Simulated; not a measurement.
## GaN/AlN: band offsets and transmission through a thin layer

Wanted: offsets, T(E) and decay with thickness for GaN/AlN. The lead is GaN zinc blende(001) and the layer set into it AlN zinc blende(001), on a common net of side 3.217 Å (+0.0 % and +3.4 % against typed lattice constants near PBE's). Layer spacings come from each crystal relaxed along the normal on that net, and the joins take bond lengths estimated from both crystals. The first steps treat the bulk crystals alone. LDA has lattice constants of its own, so the true strain differs. A measured valence offset exists (0.60 eV, GaN higher) and is compared at the end.

Program: an electronic-structure code. Level of theory: LDA DFT, plane waves, PAW files, in the first sound run; inputs show where later runs differ. Results are calculated unless marked as measured.

### 1. Set-up

Symmetry: F-43m, No. 216, cubic system. Conventional cell: a = 4.550 Å, b = 4.550 Å, c = 4.550 Å, α = 90.00°, β = 90.00°, γ = 90.00°. Nearest to Ga lie 4 N at 1.97 Å. Nearest to N lie 4 Ga at 1.97 Å. Farther neighbours and most contacts between anions are not listed.

### 2. Relaxing along the normal, strain -0.0001, crystal GaN zinc blende(001)

The crystal is held to the common net and relaxed along the normal.

File input.yaml:

```yaml
crystal:
  lattice:
    - [3.217, 0.0, 0.0]
    - [0.0, 3.217, 0.0]
    - [0.0, 0.0, 4.5503324789]
  atoms:
    - { symbol: Ga, position: [0.0, 0.0, 0.0] }
    - { symbol: "N", position: [0.5, 0.0, 0.25] }
    - { symbol: Ga, position: [0.5, 0.5, 0.5] }
    - { symbol: "N", position: [0.0, 0.5, 0.75] }
kpoints:
  mp_grid: { grid: [8, 8, 6] }
scf:
  occupations: { method: fixed }
  max_iter: 120
hamiltonian:
  xc: lda
output: {}
relax:
  f_tol: 0.01
  max_steps: 40
  cell: { fix: [a, b, angles] }
```

Run with:

```sh
$ dft run input.yaml --threads 4 --pin off --max-ram 16384MiB --backend cpu --events-out ev --progress --plain --runs-dir out
```

Numbers of over 12 decimals in the logs are rounded to 6 here.

The program printed:

```text
Engine: dft, x86_64-unknown-linux-gnu
Pseudopotentials: kind: paw
Pseudopotential: Ga, paw, valence charge 13, recommended cutoff 420 eV (normal), Ga.paw
Pseudopotential: N, paw, valence charge 5, recommended cutoff 420 eV (normal), N.paw
Functional definition: SPW92
  exchange = slater_x
  correlation = pw_c
Crystal: 4 atoms, lattice volume = 47.092 Å³
Basis set: ecut = 420 eV, 919 PW (Γ)
Bands: 22, of which v1, the nominal top of the filled ones, is band 18 counted from 1 (17 counted from 0)
Symmetry: 16 space group operations
Space group: I-4m2 (ITA 119), of the structure as read, at distance tolerance 3.6e-5 Å
k-points: 60 of 384 (time reversal used)
Non-local potential: Ga, projectors of the file, l = 0: 2, l = 1: 2, l = 2: 3, l = 3: 1
Non-local potential: N, projectors of the file, l = 0: 2, l = 1: 2, l = 2: 1
PAW form: soft (Blöchl's): semilocal exchange-correlation on the pseudo side does not see the compensation charge
PAW frozen core: Ga, regenerated for the run's functional, and the local potential with it (the file was generated under x = pbe(κ = 0.804, μ = 0.219515), c = pbe(β = 0.066725))
PAW frozen core: N, regenerated for the run's functional, and the local potential with it (the file was generated under x = pbe(κ = 0.804, μ = 0.219515), c = pbe(β = 0.066725))
PAW one-centre angular grid: Ga, 590 points (default); XC on 64 Gauss nodes
PAW one-centre angular grid: N, 110 points (default); XC on 64 Gauss nodes
Initial density: superposition of atomic densities (neutral atoms: chi_scale 0, normalization atom), corrected by the library's trained network
Initial wavefunctions: pseudopotential atomic-orbital guess
Functional: x = slater, c = lda
SCF iter   1: F=—  HF=-8164.085671 eV  |F-HF|=—  |Δ(HF+E_count)|=         —  Δρ=1.35e-2  dr2=8.38e-2  ethr=1.77e-3  ⟨swp⟩=4.3  Hψ=4583  notcnv=0  defer=81
preconditioner: auto → none  [insulator: Δε(μ)=1.436 eV  Ē_g=16.223 eV  n_scr=14 (ndim 8)  ℏωp=32.5 eV  f_vac=0.002  ε∞_Penn≈5.0]
SCF iter   2: F=—  HF=-8164.066961 eV  |F-HF|=—  |Δ(HF+E_count)|=   1.87e-2  Δρ=7.16e-3  dr2=1.79e-2  ethr=2.33e-4  ⟨swp⟩=2.2  Hψ=2349  notcnv=0  defer=120
SCF iter   3: F=—  HF=-8164.061652 eV  |F-HF|=—  |Δ(HF+E_count)|=   5.31e-3  Δρ=1.72e-3  dr2=5.65e-4  ethr=4.98e-5  ⟨swp⟩=2.0  Hψ=1841  notcnv=0  defer=120
SCF iter   4: F=—  HF=-8164.061431 eV  |F-HF|=—  |Δ(HF+E_count)|=   2.21e-4  Δρ=5.94e-4  dr2=5.20e-5  ethr=1.57e-6  ⟨swp⟩=2.8  Hψ=2455  notcnv=0  defer=116
SCF iter   5: F=—  HF=-8164.061401 eV  |F-HF|=—  |Δ(HF+E_count)|=   2.96e-5  Δρ=3.39e-5  dr2=2.46e-7  ethr=1.44e-7  ⟨swp⟩=2.0  Hψ=2304  notcnv=0
SCF iter   6: F=-8164.061401 eV  HF=-8164.061401 eV  |F-HF|=1.14e-8  |Δ(HF+E_count)|=   2.10e-8  Δρ=9.22e-6  dr2=1.85e-8  ethr=2.78e-10  ⟨swp⟩=4.0  Hψ=4796  notcnv=0
SCF 1 converged in 6 iterations: F = -8164.061401 eV  dr2 = 1.85e-8
  greatest PAW one-centre occupation: 0.995 electrons in one spin orbital (limit 2), on the Ga atom at site 2 (counted from 0), in its partial waves of l = 2
relax step   1: F+E_penalty+E_count = -8164.06140110 eV  Δ(F+E_penalty+E_count) = +0.000e0 eV  max|allowed force component| = 4.857e-17 eV/Å  Δτ_max = 0.0000 Å  P = -11.086 GPa  Ω = 47.092 Å³  fix = [a, b, alpha, beta, gamma]  reactions: a -11.074, b -11.074 GPa  (6 SCF iters, dr2 threshold 1.00e-7 eV, accepted)
Crystal: 4 atoms, lattice volume = 45.741 Å³
Basis set: ecut = 420 eV, 887 PW (Γ)
Initial density: handed on by an earlier stage of this run
Initial wavefunctions: those handed on with the density
iter 1 solved again at ethr=4.67e-5 eV; its pass at ethr=3.10e-3 eV (dr2=1.68e-2 eV) is discarded
SCF iter   1: F=—  HF=-8164.134588 eV  |F-HF|=—  |Δ(HF+E_count)|=         —  Δρ=5.91e-3  dr2=1.71e-2  ethr=4.67e-5  ⟨swp⟩=1.2  Hψ=6909  notcnv=0  defer=59
automatic band count: iteration 1 solves 21 bands in place of 22: the levels show a gap, and the empty bands left out lie too high to hold charge; the band table lists the bands solved (type scf.n_extra_bands for more)
preconditioner: auto → none  [insulator: Δε(μ)=1.707 eV  Ē_g=15.940 eV  n_scr=14 (ndim 8)  ℏωp=32.9 eV  f_vac=0.000  ε∞_Penn≈5.3]
SCF iter   2: F=—  HF=-8164.130751 eV  |F-HF|=—  |Δ(HF+E_count)|=   3.84e-3  Δρ=3.28e-3  dr2=3.96e-3  ethr=4.67e-5  ⟨swp⟩=2.3  Hψ=2368  notcnv=0  defer=60
SCF iter   3: F=—  HF=-8164.129679 eV  |F-HF|=—  |Δ(HF+E_count)|=   1.07e-3  Δρ=8.66e-4  dr2=2.07e-4  ethr=1.10e-5  ⟨swp⟩=2.0  Hψ=1787  notcnv=0  defer=60
SCF iter   4: F=—  HF=-8164.129654 eV  |F-HF|=—  |Δ(HF+E_count)|=   2.46e-5  Δρ=2.20e-4  dr2=1.18e-5  ethr=5.74e-7  ⟨swp⟩=2.6  Hψ=2523  notcnv=0  defer=26
SCF iter   5: F=—  HF=-8164.129645 eV  |F-HF|=—  |Δ(HF+E_count)|=   8.97e-6  Δρ=5.04e-5  dr2=4.30e-7  ethr=3.28e-8  ⟨swp⟩=2.0  Hψ=2339  notcnv=0  defer=9
SCF iter   6: F=-8164.129645 eV  HF=-8164.129645 eV  |F-HF|=2.76e-8  |Δ(HF+E_count)|=   1.96e-8  Δρ=8.94e-6  dr2=3.71e-8  ethr=1.11e-9  ⟨swp⟩=4.0  Hψ=4736  notcnv=0
SCF 2 converged in 6 iterations: F = -8164.129645 eV  dr2 = 3.71e-8
  greatest PAW one-centre occupation: 0.996 electrons in one spin orbital (limit 2), on the Ga atom at site 2 (counted from 0), in its partial waves of l = 2
relax step   2: F+E_penalty+E_count = -8164.12964519 eV  Δ(F+E_penalty+E_count) = -6.824e-2 eV  max|allowed force component| = 1.579e-16 eV/Å  Δτ_max = 0.0000 Å  P = -6.280 GPa  Ω = 45.741 Å³  energy of the carried Pulay correction = +5.277e-3 eV  fix = [a, b, alpha, beta, gamma]  reactions: a -7.528, b -7.528 GPa  (6 SCF iters, dr2 threshold 4.00e-7 eV, accepted)
Crystal: 4 atoms, lattice volume = 45.043 Å³
iter 1 solved again at ethr=1.26e-5 eV; its pass at ethr=3.10e-3 eV (dr2=4.53e-3 eV) is discarded
SCF iter   1: F=—  HF=-8164.141846 eV  |F-HF|=—  |Δ(HF+E_count)|=         —  Δρ=3.15e-3  dr2=4.75e-3  ethr=1.26e-5  ⟨swp⟩=2.0  Hψ=7241  notcnv=0  defer=60
automatic band count: iteration 1 solves 21 bands in place of 22: the levels show a gap, and the empty bands left out lie too high to hold charge; the band table lists the bands solved (type scf.n_extra_bands for more)
preconditioner: auto → none  [insulator: Δε(μ)=1.734 eV  Ē_g=16.034 eV  n_scr=14 (ndim 8)  ℏωp=33.2 eV  f_vac=0.000  ε∞_Penn≈5.3]
SCF iter   2: F=—  HF=-8164.140766 eV  |F-HF|=—  |Δ(HF+E_count)|=   1.08e-3  Δρ=1.71e-3  dr2=1.05e-3  ethr=1.26e-5  ⟨swp⟩=2.5  Hψ=2448  notcnv=0  defer=60
SCF iter   3: F=—  HF=-8164.140481 eV  |F-HF|=—  |Δ(HF+E_count)|=   2.84e-4  Δρ=4.58e-4  dr2=5.66e-5  ethr=2.91e-6  ⟨swp⟩=2.0  Hψ=1785  notcnv=0  defer=60
SCF iter   4: F=—  HF=-8164.140478 eV  |F-HF|=—  |Δ(HF+E_count)|=   3.57e-6  Δρ=1.21e-4  dr2=3.57e-6  ethr=1.57e-7  ⟨swp⟩=2.5  Hψ=2504  notcnv=0
SCF iter   5: F=-8164.140475 eV  HF=-8164.140475 eV  |F-HF|=3.78e-8  |Δ(HF+E_count)|=   3.14e-6  Δρ=2.77e-5  dr2=1.30e-7  ethr=1.11e-9  ⟨swp⟩=5.4  Hψ=5990  notcnv=0
SCF 3 converged in 5 iterations: F = -8164.140475 eV  dr2 = 1.30e-7
relax step   3: F+E_penalty+E_count = -8164.14047451 eV  Δ(F+E_penalty+E_count) = -1.083e-2 eV  max|allowed force component| = 2.012e-16 eV/Å  Δτ_max = 0.0000 Å  P = -3.541 GPa  Ω = 45.043 Å³  energy of the carried Pulay correction = +8.066e-3 eV  fix = [a, b, alpha, beta, gamma]  reactions: a -5.365, b -5.365 GPa  (5 SCF iters, dr2 threshold 4.00e-7 eV, accepted)
[...]
relax step   4: F+E_penalty+E_count = -8164.14040289 eV  Δ(F+E_penalty+E_count) = +7.162e-5 eV  max|allowed force component| = 2.012e-16 eV/Å  Δτ_max = 0.0000 Å  P = -3.619 GPa  Ω = 45.063 Å³  energy of the carried Pulay correction = +7.988e-3 eV  fix = [a, b, alpha, beta, gamma]  reactions: a -5.428, b -5.428 GPa  (4 SCF iters, dr2 threshold 2.93e-8 eV, accepted)
[...]
relax step   5: F+E_penalty+E_count = -8164.13458788 eV  Δ(F+E_penalty+E_count) = +5.815e-3 eV  max|allowed force component| = 1.960e-16 eV/Å  Δτ_max = 0.0000 Å  P = -3.804 GPa  Ω = 45.063 Å³  fix = [a, b, alpha, beta, gamma]  reactions: a -5.554, b -5.554 GPa  stress off target by 3.05e-1 GPa on what of the cell is left free  SCF on the basis re-selected at this cell (its energy is not comparable with the rows above)  (6 SCF iters)
[...]
relax step   6: F+E_penalty+E_count = -8164.13486050 eV  Δ(F+E_penalty+E_count) = -2.726e-4 eV  max|allowed force component| = 2.914e-16 eV/Å  Δτ_max = 0.0000 Å  P = -3.584 GPa  Ω = 45.009 Å³  energy of the carried Pulay correction = +2.214e-4 eV  fix = [a, b, alpha, beta, gamma]  reactions: a -5.378, b -5.378 GPa  (4 SCF iters, dr2 threshold 2.33e-7 eV, accepted)
iter 1 solved again at ethr=2.40e-8 eV; its pass at ethr=3.10e-3 eV (dr2=8.62e-6 eV) is discarded
SCF iter   1: F=—  HF=-8164.134644 eV  |F-HF|=—  |Δ(HF+E_count)|=         —  Δρ=1.30e-5  dr2=2.55e-8  ethr=2.40e-8  ⟨swp⟩=3.1  Hψ=8467  notcnv=0  defer=116
preconditioner: auto → none  [insulator: Δε(μ)=1.706 eV  Ē_g=16.552 eV  n_scr=14 (ndim 8)  ℏωp=33.2 eV  f_vac=0.000  ε∞_Penn≈5.0]
SCF iter   2: F=—  HF=-8164.134644 eV  |F-HF|=—  |Δ(HF+E_count)|=   5.43e-7  Δρ=6.76e-6  dr2=9.72e-9  ethr=7.08e-11  ⟨swp⟩=2.0  Hψ=2396  notcnv=0  defer=35
SCF iter   3: F=—  HF=-8164.134644 eV  |F-HF|=—  |Δ(HF+E_count)|=   2.11e-9  Δρ=3.65e-6  dr2=1.38e-9  ethr=2.70e-11  ⟨swp⟩=2.0  Hψ=2288  notcnv=0  defer=35
SCF iter   4: F=—  HF=-8164.134644 eV  |F-HF|=—  |Δ(HF+E_count)|=  4.07e-10  Δρ=1.22e-6  dr2=3.95e-10  ethr=3.84e-12  ⟨swp⟩=2.0  Hψ=1764  notcnv=0  defer=35
SCF iter   5: F=-8164.134644 eV  HF=-8164.134644 eV  |F-HF|=1.82e-12  |Δ(HF+E_count)|=  5.91e-11  Δρ=2.04e-7  dr2=5.61e-12  ethr=1.00e-12  ⟨swp⟩=2.9  Hψ=5312  notcnv=0
SCF 7 converged in 5 iterations: F = -8164.134644 eV  dr2 = 5.61e-12
relax step   7: F+E_penalty+E_count = -8164.13464444 eV  Δ(F+E_penalty+E_count) = +2.161e-4 eV  max|allowed force component| = 2.671e-16 eV/Å  Δτ_max = 0.0000 Å  P = -3.589 GPa  Ω = 45.009 Å³  fix = [a, b, alpha, beta, gamma]  reactions: a -5.380, b -5.380 GPa  stress off target by 6.04e-3 GPa on what of the cell is left free  SCF on the basis re-selected at this cell (its energy is not comparable with the rows above)  (5 SCF iters)
basis re-selected at this cell: Δ(F+E_penalty+E_count) = +2.161e-4 eV, ΔP = -0.004 GPa vs the last step (what re-selecting the basis moved, of the pressure what is left beyond the Pulay correction that the steps carried, after the strain that the cell walked since its last selection, with what the two solves' SCF thresholds leave and, on support functions, any second-order correction that the steps lacked; it is no m [...]
SCF converged after 5 iterations
Free energy (F): -8164.134644 eV
Harris-Foulkes:  -8164.134644 eV  (|F-HF|=1.82e-12)
Internal energy: -8164.134644 eV  (E = F + TS)
E sigma→0 (E₀):  -8164.134644 eV
Fermi energy:    9.670880 eV
--- Per-component energies (eV) ---
  E_band       = -18.021586
  E_kinetic    = 494.340687
  E_local      = -3878.586637  (includes V_loc(G=0)·N_el)
  E_nonlocal   = 955.117357
  E_hartree    = 1780.706155
  E_xc         = -255.865441
  E_vxc        = -268.649554  (∫ρ·V_xc dr)
  E_paw        = -4069.989877  (= ΣΔE_a)
  E_vpaw       = -881.655749  (= ΣTr[D̂ρ^β])
  E_aug_tail   = 0.000031  (compensation charges beyond the density's cutoff)
  E_ewald      = -3193.473967
  E_core_change = 3.617048  (= ΣΔE_core)
  E_smearing   = -0.000000  (= −TS)
  E_closure    = -0.000000  (closes the sum)
  Σ components = -8164.134644   (vs F -8164.134644, Δ=0.00e0)
--- Forces (eV/Å), atoms counted from 1 ---
  atom   1  Ga    -0.00000000     0.00000000    -0.00000000
  atom   2  N      0.00000000    -0.00000000     0.00000000
  atom   3  Ga    -0.00000000     0.00000000    -0.00000000
  atom   4  N      0.00000000    -0.00000000     0.00000000
  max |Σ_I F_I| component: 9.71e-17 eV/Å
--- Stress (GPa, compression-positive) ---
       -5.379873       0.000000      -0.000000
        0.000000      -5.379873      -0.000000
        0.000000       0.000000      -0.006040
  P = ⅓ Tr σ = -3.5886 GPa (-35.886 kbar)
--- Relaxed structure (5 steps of the walk, 5 accepted, 2 SCFs on fresh bases) ---
  F+E_penalty+E_count = -8164.13464444 eV   max|allowed force component| = 2.671e-16 eV/Å   (the final SCF, on the basis selected at the relaxed cell)
  cell:  # Å, volume = 45.0087 Å³
    - [3.217, 0.0, 0]
    - [0.0, 3.217, 0]
    - [0, 0, 4.349050]
  atoms:
    - { symbol: Ga, position: [0, 0, 0] }
    - { symbol: N, position: [0.500000, 0, 0.250000] }
    - { symbol: Ga, position: [0.500000, 0.500000, 0.500000] }
    - { symbol: N, position: [0, 0.500000, 0.750000] }
```

Elapsed: 13 s, on 4 threads of Intel Xeon Platinum 8488C (Sapphire Rapids), shared host; peak memory 0.45 GiB.

Step by step:

```
step  energy less that of the first step (eV)  largest force component (eV/Å)  pressure (GPa)  volume (Å³)
   1                                   0.0000                          0.0000          -11.09        47.09
   2                                  -0.0682                          0.0000           -6.28        45.74
   3                                  -0.0791                          0.0000           -3.54        45.04
   4                                  -0.0790                          0.0000           -3.62        45.06
  5*                                  -0.0732                          0.0000           -3.80        45.06
   6                                  -0.0735                          0.0000           -3.58        45.01
  7*                                  -0.0732                          0.0000           -3.59        45.01
```

Relaxation steps marked * repeat the geometry before them on a plane-wave basis chosen anew for their cell, so energy and pressure can jump there.

Forces are held to the 16 operations that the run works with; a distortion that breaks them can't arise in this run.

```
     cell as run  before  after  change
           a (Å)   3.217  3.217  +0.0 %
           b (Å)   3.217  3.217  +0.0 %
           c (Å)   4.550  4.349  -4.4 %
volume (Å³/atom)   11.77  11.25  -4.4 %
```

The relaxed structure:

```xyz
4
Lattice="3.2170 0.0000 0.0000 0.0000 3.2170 0.0000 0.0000 0.0000 4.3490" Properties=species:S:1:pos:R:3 pbc="T T T"
Ga    0.0000    0.0000    0.0000
N     1.6085    0.0000    1.0873
Ga    1.6085    1.6085    2.1745
N     0.0000    1.6085    3.2618
```

Numbers from this step:

```
free energy  : -8164.1346 eV
Fermi energy : 9.671 eV
pressure     : -3.589 GPa
```

### 3. The bulk crystal and its band edges, strain -0.0001, crystal GaN zinc blende(001)

The band edges of this cell are searched, off the mesh as well.

input.yaml, as its differences from that of step 2:

```diff
@@ -4,3 +4,3 @@
     - [0.0, 3.217, 0.0]
-    - [0.0, 0.0, 4.5503324789]
+    - [0.0, 0.0, 4.3490495861]
   atoms:
@@ -12,2 +12,3 @@
   mp_grid: { grid: [8, 8, 6] }
+  band_path: { path: [VBM, CBM], npoints: 24 }
 scf:
@@ -17,6 +18,7 @@
   xc: lda
-output: {}
-relax:
-  f_tol: 0.01
-  max_steps: 40
-  cell: { fix: [a, b, angles] }
+output:
+  eigenvalues: true
+checkpoint:
+  write: GaN.run
+  compress: false
+  write_wavefunctions: false
```

The program printed:

```text
[...]
Crystal: 4 atoms, lattice volume = 45.009 Å³
Basis set: ecut = 420 eV, 887 PW (Γ)
Bands: 22, of which v1, the nominal top of the filled ones, is band 18 counted from 1 (17 counted from 0)
Symmetry: 16 space group operations
[...]
k-points: 60 of 384 (time reversal used)
[...]
SCF iter   1: F=—  HF=-8164.156522 eV  |F-HF|=—  |Δ(HF+E_count)|=         —  Δρ=1.31e-2  dr2=7.39e-2  ethr=1.77e-3  ⟨swp⟩=4.4  Hψ=4612  notcnv=0  defer=84
[...]
SCF iter   6: F=-8164.134644 eV  HF=-8164.134644 eV  |F-HF|=5.70e-9  |Δ(HF+E_count)|=   3.90e-9  Δρ=8.19e-6  dr2=1.28e-8  ethr=2.78e-10  ⟨swp⟩=4.5  Hψ=4429  notcnv=0
SCF 1 converged in 6 iterations: F = -8164.134644 eV  dr2 = 1.28e-8
[...]
NSCF: frozen V_eff on 40 k-points
[...]
SCF converged after 6 iterations
Free energy (F): -8164.134644 eV
[...]
Internal energy: -8164.134644 eV  (E = F + TS)
E sigma→0 (E₀):  -8164.134644 eV
Fermi energy:    9.670914 eV
[...]
--- Band table (eV; the first three rows and the last of 60) ---
  k-point 0: bands = [... 14 lower, 6.5235, 9.4736, 9.4736, 9.6709, 11.3767, 12.6220, 15.6187, 19.6934]
  k-point 1: bands = [... 14 lower, 6.6911, 8.8119, 9.2315, 9.2315, 12.2762, 12.9302, 15.7496, 19.0248]
  k-point 2: bands = [... 14 lower, 7.1642, 7.5263, 8.6149, 8.6149, 13.5504, 13.7048, 16.0641, 17.7024]
  k-point 59: bands = [... 14 lower, 5.7186, 5.7186, 5.7600, 5.7600, 15.9348, 15.9348, 17.9891, 17.9891]
```

Run time: 3.5 s. Hardware: 4 threads; peak memory 0.42 GiB; 9.5 s of CPU time.

In the SCF lines HF is the Harris–Foulkes energy and dr2 the Hartree energy of the density residual, in eV; the loop may stop once dr2 is under the threshold and the program's other checks hold. Hψ counts applications of the Hamiltonian.

Numbers from this step:

```
gap on the k-mesh   : 1.706 eV
gap on path         : 1.706 eV, by band count; negative where bands overlap
edge places on path : 0, 0 1/A along the path
```

Levels at VBM (eV): -6.07, -3.15, -3.15, -0.20, -0.20, 0.00, 1.71, 2.95, 5.95.

The searched edges give 1.71 eV, as on the mesh.

(Continued in part 2 of 6.)

[Logs are printed without paths, hosts, clocks, repeated set-up lines and the standing remarks that a program may print on its own settings, such as how far it seeks lower states.]

[Hosts, paths, dates, database ids (printed as entryN), source tags and the programs' standing remarks are cut or masked in the printed files.]
